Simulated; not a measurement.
Computed results, one entry a study.

### Gap series from Rh(111) / 4.75 Å vacuum / Rh(111)

The cell holds 24 atoms: 24 Rh. Its edges and angles: a = 2.689 Å, b = 2.689 Å, c = 67.056 Å, α = 90.0°, β = 90.0°, γ = 120.0°. It derives from Rh. Regions: left lead, 12 atoms (12 Rh); right lead, 12 atoms (12 Rh). Vacuum lies along c.

- method: plane-wave DFT, LDA, PAW files; density and current solved under bias between two reservoirs (Landauer), atoms on ideal sites; PAW set soft_1
- program: unnamed code
- settings of one run: cutoff 420 eV, 8×8×1 k-mesh, Fermi-Dirac occupations, smearing width 0.1 eV, left face Rh(111), right face Rh(111), gap 4.75 A, plane to plane, PAW set soft 1
- cost: 3 runs, 19 min in all on 4 threads of Arm Neoverse V1, shared host (the runs of this entry)
- notes: The program’s warnings: xc potential rough in thin density. On every other k-point the current at 6.5 Å differs by up to 6.9 % (at 0.6 V), a sign, though no proof, that the mesh serves.
- I/V at 0.6 V, gap 3.25 Å: 0.7405 G0 per cell
- I/V at 0.6 V, gap 4.75 Å: 0.1101 G0 per cell
- I/V at 0.6 V, gap 6.5 Å: 0.004034 G0 per cell
- decay constant β over all gaps: 1.61 Å⁻¹
- decay constant β between the two widest gaps: 1.89 Å⁻¹
- apparent barrier ħ²β²/8m from the widest gaps: 3.40 eV

Between the two widest gaps the current (at 0.6 V) falls by a factor of 6.6 per ångström (β = 1.9 Å⁻¹), an apparent barrier of 3.4 eV. The gaps are counted from plane to plane of nuclei.

[Hosts, paths, dates, database ids (printed as entryN), source tags and the programs' standing remarks are cut or masked in the printed files.]
